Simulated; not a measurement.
# Simulated STM of Au(110)-(3x1)-Ge surface alloy, part 3 of 3

Aim: Tersoff-Hamann images and vacuum spectra of Au(110)-(3x1)-Ge surface alloy.

Plane-wave DFT, PBE-D3(BJ), built-in PAW (the session's first sound run).

So far, work function, upper face (eV): step 2 (relaxing the slab) 4.69; step 3 (images and spectra) 4.65.

## 4. Varying the input

Level of this step: plane-wave DFT, PBE-D3(BJ), built-in PAW; Tersoff-Hamann images.

A run with a changed input: it repeats the earlier run that gave the images with kpoints.mp_grid.grid from [14, 8, 1] to [4, 2, 1]; its output block differs too.

Input file input.yaml:

```yaml
crystal:
  lattice:
    - [4.08, 0.0, 0.0]
    - [0.0, 8.6549870017, 0.0]
    - [0.0, 0.0, 23.0699913345]
  atoms:
    - { symbol: Au, position: [0.0, 1.7e-09, 0.3684440049] }
    - { symbol: Au, position: [0.0, 0.3333333317, 0.3684440049] }
    - { symbol: Au, position: [0.0, 0.6666666667, 0.3684440049] }
    - { symbol: Au, position: [0.5, 0.1666666667, 0.4309710259] }
    - { symbol: Au, position: [0.5, 0.5000000017, 0.4309710259] }
    - { symbol: Au, position: [0.5, 0.8333333317, 0.4309710259] }
    - { symbol: Au, position: [0.0, -0.0012486744, 0.494677664] }
    - { symbol: Au, position: [0.0, 0.3345820078, 0.494677664] }
    - { symbol: Au, position: [0.0, 0.6666666667, 0.4968981106] }
    - { symbol: Au, position: [0.5, 0.1666666667, 0.5611168653] }
    - { symbol: Au, position: [0.5, 0.5014864133, 0.5647476925] }
    - { symbol: Au, position: [0.5, 0.83184692, 0.5647476925] }
    - { symbol: Au, position: [0.0, 0.0014065316, 0.6198096772] }
    - { symbol: Au, position: [0.0, 0.3319268017, 0.6198096772] }
    - { symbol: Ge, position: [0.0, 0.6666666667, 0.6168546527] }
kpoints:
  mp_grid: { grid: [4, 2, 1] }
hamiltonian:
  xc: pbe
  dispersion: d3bj
scf:
  occupations: { method: fermi_dirac, width: 0.05 }
  convergence: { dr2_threshold: 1.0e-09 }
  n_extra_bands: 30
efield:
  axis: 3
  dipole_correction: true
  ramp_position: 0.97
  ramp_width: 0.06
output:
  band_densities: [{ e_range: [-1.0, 0] }, { e_range: [0, 1.0] }]
  write_potential: true
  write_density: true
  volumetric_format: npy
```

On the command line:

```console
> dft run input.yaml --threads 8 --pin off --max-ram 12288MiB --backend cpu --events-out ev --progress --plain --runs-dir out
```

Numbers of over 12 decimals in the logs are rounded to 6 here.

The program printed:

```text
[...]
Crystal: 15 atoms, lattice volume = 814.656 Å³
Basis set: ecut = 420 eV, 15869 PW (Γ)
Bands: 170, of which v1, the nominal top of the filled ones, is band 140 counted from 1 (139 counted from 0)
Symmetry: 4 space group operations
[...]
k-points: 6 of 8
[...]
SCF iter   1: F=—  HF=-188388.259968 eV  |F-HF|=—  |Δ(HF+E_count)|=         —  Δρ=3.09e-3  dr2=7.21e-1  ethr=1.77e-3  p=0.036 e·Å  D=7.89e-3 V/Å  ΔV_dip=-0.18 eV  dr2_dipole=1.69e-1  V_vac-E_F(+/−)=4.62/4.81 eV  ⟨swp⟩=7.3  Hψ=4211  notcnv=0  defer=49
[...]
SCF iter  11: F=-188388.248685 eV  HF=-188388.248685 eV  |F-HF|=1.05e-9  |Δ(HF+E_count)|=   3.09e-9  Δρ=2.07e-7  dr2=4.44e-10  ethr=1.00e-12  p=0.031 e·Å  D=6.88e-3 V/Å  ΔV_dip=-0.16 eV  dr2_dipole=1.00e-12  V_vac-E_F(+/−)=4.80/4.96 eV  ⟨swp⟩=17.2  Hψ=4719  notcnv=0
SCF 1 converged in 11 iterations: F = -188388.248685 eV  dr2 = 4.44e-10
[...]
SCF converged after 11 iterations
Free energy (F): -188388.248685 eV
[...]
Internal energy: -188388.197352 eV  (E = F + TS)
E sigma→0 (E₀):  -188388.223019 eV
Entropy (-TS):   -0.051333 eV (-3.422 meV/atom)
Fermi energy:    2.880375 eV
Dipole field:    D = 0.006882 V/Å  (p = 0.030983 e·Å, saw-weighted, corrected)
Work function:   Φ+ = 4.8047 eV   Φ− = 4.9635 eV
[...]
--- Band table (eV; the first three rows and the last of 6) ---
  k-point 0: bands = [... 136 lower, 1.3037, 1.3666, 2.1323, 2.5406, 3.0730, 4.4654, 4.6844, 5.0629, ... 26 higher]
  k-point 1: bands = [... 136 lower, 1.7904, 2.1385, 2.7603, 3.0689, 3.2478, 3.3219, 4.0233, 4.3800, ... 26 higher]
  k-point 2: bands = [... 136 lower, 1.5940, 1.6267, 2.0032, 2.7248, 3.5502, 3.7300, 3.9013, 4.9383, ... 26 higher]
  k-point 5: bands = [... 136 lower, 1.9971, 2.3181, 2.4093, 2.7207, 2.7654, 3.4422, 3.8721, 4.2962, ... 26 higher]
--- Band densities, each state counted as filled ---
  window                                       electrons  max residual (eV)  cut levels
  e_range: [-1, 0]                              6.250000             1.5e-6           0
  e_range: [0, 1]                               4.500000             7.5e-5           0
```

Wall time 16 s (8 threads of Arm Neoverse V1, shared host); peak memory 3 GiB; 2 min of CPU time.

```
                                    quantity  this run  earlier run  difference
              work function, upper face (eV)     4.805        4.652        0.15
              work function, lower face (eV)     4.963        4.917       0.046
               dipole along the normal (e·Å)   0.03098      0.05173      -0.021
                decay constant at -1 V (Å⁻¹)     1.281        1.265       0.015
corrugation at -1 V, setpoint from 3.5 Å (Å)    0.5060       0.5345      -0.029
                decay constant at +1 V (Å⁻¹)     1.101        1.091      0.0098
corrugation at +1 V, setpoint from 3.5 Å (Å)    0.5085       0.3974        0.11
```

What moves beyond 0.01 in its unit (for the dipole 0.5 % and 5e-5 e·Å, for corrugations under 0.1 Å a tenth of their size): dipole along the normal (-0.0207 e·Å), work function, upper face (+0.152 eV), corrugation at +1 V, setpoint from 3.5 Å (+0.111 Å), work function, lower face (+0.0462 eV) and corrugation at -1 V, setpoint from 3.5 Å (-0.0285 Å), among others.

The change shows in the results, which are not taken further.

## 5. Varying the input

Another changed input: it repeats the earlier run that gave the images with efield.dipole_correction from true to false and efield.amplitude to 0.1; its output block differs too.

input.yaml: that of step 4 with these lines changed.

```diff
@@ -22,3 +22,3 @@
 kpoints:
-  mp_grid: { grid: [4, 2, 1] }
+  mp_grid: { grid: [14, 8, 1] }
 hamiltonian:
@@ -32,5 +32,6 @@
   axis: 3
-  dipole_correction: true
+  dipole_correction: false
   ramp_position: 0.97
   ramp_width: 0.06
+  amplitude: 0.1
 output:
```

The program printed:

```text
[...]
Crystal: 15 atoms, lattice volume = 814.656 Å³
Basis set: ecut = 420 eV, 15869 PW (Γ)
Bands: 170, of which v1, the nominal top of the filled ones, is band 140 counted from 1 (139 counted from 0)
Symmetry: 4 space group operations
[...]
k-points: 40 of 112
[...]
SCF iter   1: F=—  HF=-188388.467953 eV  |F-HF|=—  |Δ(HF+E_count)|=         —  Δρ=3.99e-3  dr2=3.64e0  ethr=1.77e-3  p=0.036 e·Å  V_vac-E_F(+/−)=5.58/3.49 eV  ⟨swp⟩=7.4  Hψ=27590  notcnv=0  defer=438
[...]
SCF iter  11: F=-188388.302124 eV  HF=-188388.302124 eV  |F-HF|=8.73e-11  |Δ(HF+E_count)|=   1.54e-8  Δρ=1.64e-7  dr2=3.18e-10  ethr=1.00e-12  p=0.342 e·Å  V_vac-E_F(+/−)=5.74/3.79 eV  ⟨swp⟩=17.1  Hψ=30362  notcnv=0
SCF 1 converged in 11 iterations: F = -188388.302124 eV  dr2 = 3.18e-10
[...]
SCF converged after 11 iterations
Free energy (F): -188388.302124 eV
[...]
Internal energy: -188388.261214 eV  (E = F + TS)
E sigma→0 (E₀):  -188388.281669 eV
Entropy (-TS):   -0.040910 eV (-2.727 meV/atom)
Fermi energy:    2.975235 eV
Dipole field:    D = 0.075860 V/Å  (p = 0.341525 e·Å, saw-weighted)
Work function:   not extracted (applied field tilts the vacuum); planar V_es + V_field profile in the machine report
[...]
--- Band table (eV; the first three rows and the last of 40) ---
  k-point 0: bands = [... 136 lower, 1.2541, 1.3338, 2.0857, 2.4991, 3.0541, 4.3535, 4.6359, 4.9347, ... 26 higher]
  k-point 1: bands = [... 136 lower, 1.3083, 1.3326, 2.0066, 2.6235, 3.1409, 4.4124, 4.4301, 4.5592, ... 26 higher]
  k-point 2: bands = [... 136 lower, 1.3213, 1.8767, 1.8978, 2.8336, 3.4222, 3.7559, 4.2655, 4.6231, ... 26 higher]
  k-point 39: bands = [... 136 lower, 1.9653, 2.2725, 2.3723, 2.6601, 2.6818, 3.3988, 3.8336, 4.2659, ... 26 higher]
--- Band densities, each state counted as filled ---
  window                                       electrons  max residual (eV)  cut levels
  e_range: [-1, 0]                              5.089286             3.5e-6           0
  e_range: [0, 1]                               5.214286             2.3e-4           0
```

Run time: 2.4 min. Hardware: 8 threads; peak memory 8.3 GiB; 19 min of CPU time.

```
                                    quantity  this run  earlier run  difference
               dipole along the normal (e·Å)    0.3415      0.05173        0.29
                decay constant at -1 V (Å⁻¹)     1.326        1.265       0.061
corrugation at -1 V, setpoint from 3.5 Å (Å)    0.5164       0.5345      -0.018
                decay constant at +1 V (Å⁻¹)     1.163        1.091       0.072
corrugation at +1 V, setpoint from 3.5 Å (Å)    0.3834       0.3974      -0.014
```

The applied field differs between the two, so the dipoles differ in any case.

With the dipole correction off, the periodic images add a field of their own to the typed one.

Besides the dipole, what moves beyond 0.01 in its unit (for the dipole 0.5 % and 5e-5 e·Å, for corrugations under 0.1 Å a tenth of their size): decay constant at +1 V (+0.0716 Å⁻¹), decay constant at -1 V (+0.061 Å⁻¹), corrugation at -1 V, setpoint from 3.5 Å (-0.0181 Å) and corrugation at +1 V, setpoint from 3.5 Å (-0.014 Å).

These numbers are not those of the isolated slab.

## 6. Results

```yaml
work_function: 4.65 eV
filled_states_sample_bias_minus_0p3_v_setpoint_the_mean_density_at_3p5_a: corrugation 0.61 Å, highest over Ge
filled_states_sample_bias_minus_1_v_setpoint_the_mean_density_at_3p5_a: corrugation 0.53 Å, highest over Au
filled_states_sample_bias_minus_2_v_setpoint_the_mean_density_at_3p5_a: corrugation 0.57 Å, highest over Au
empty_states_sample_bias_plus_0p3_v_setpoint_the_mean_density_at_3p5_a: corrugation 0.40 Å, highest over Ge
empty_states_sample_bias_plus_1_v_setpoint_the_mean_density_at_3p5_a: corrugation 0.40 Å, highest over Au
empty_states_sample_bias_plus_2_v_setpoint_the_mean_density_at_3p5_a: corrugation 0.59 Å, highest over Au
```

What this shows: The bright spots lie over Ge or, by bias and height, over Au in the filled states and over Ge or, by bias and height, over Au in the empty states, with corrugations from 0.40 to 0.61 Å. Between 3 and 5 Å the density falls as exp(−2κz) with κ from 1.05 to 1.28 Å⁻¹, so the current drops by a factor of 8.1 to 13 per ångström. The Tersoff-Hamann model takes an s-wave tip and leaves out forces between tip and sample. The in-plane cell was held at the value typed in, not relaxed. Spin-orbit coupling is left out, which matters for the bands of elements this heavy.

[Logs are printed without paths, hosts, clocks, repeated set-up lines and the standing remarks that a program may print on its own settings, such as how far it seeks lower states.]

[Hosts, paths, dates, database ids (printed as entryN), source tags and the programs' standing remarks are cut or masked in the printed files.]
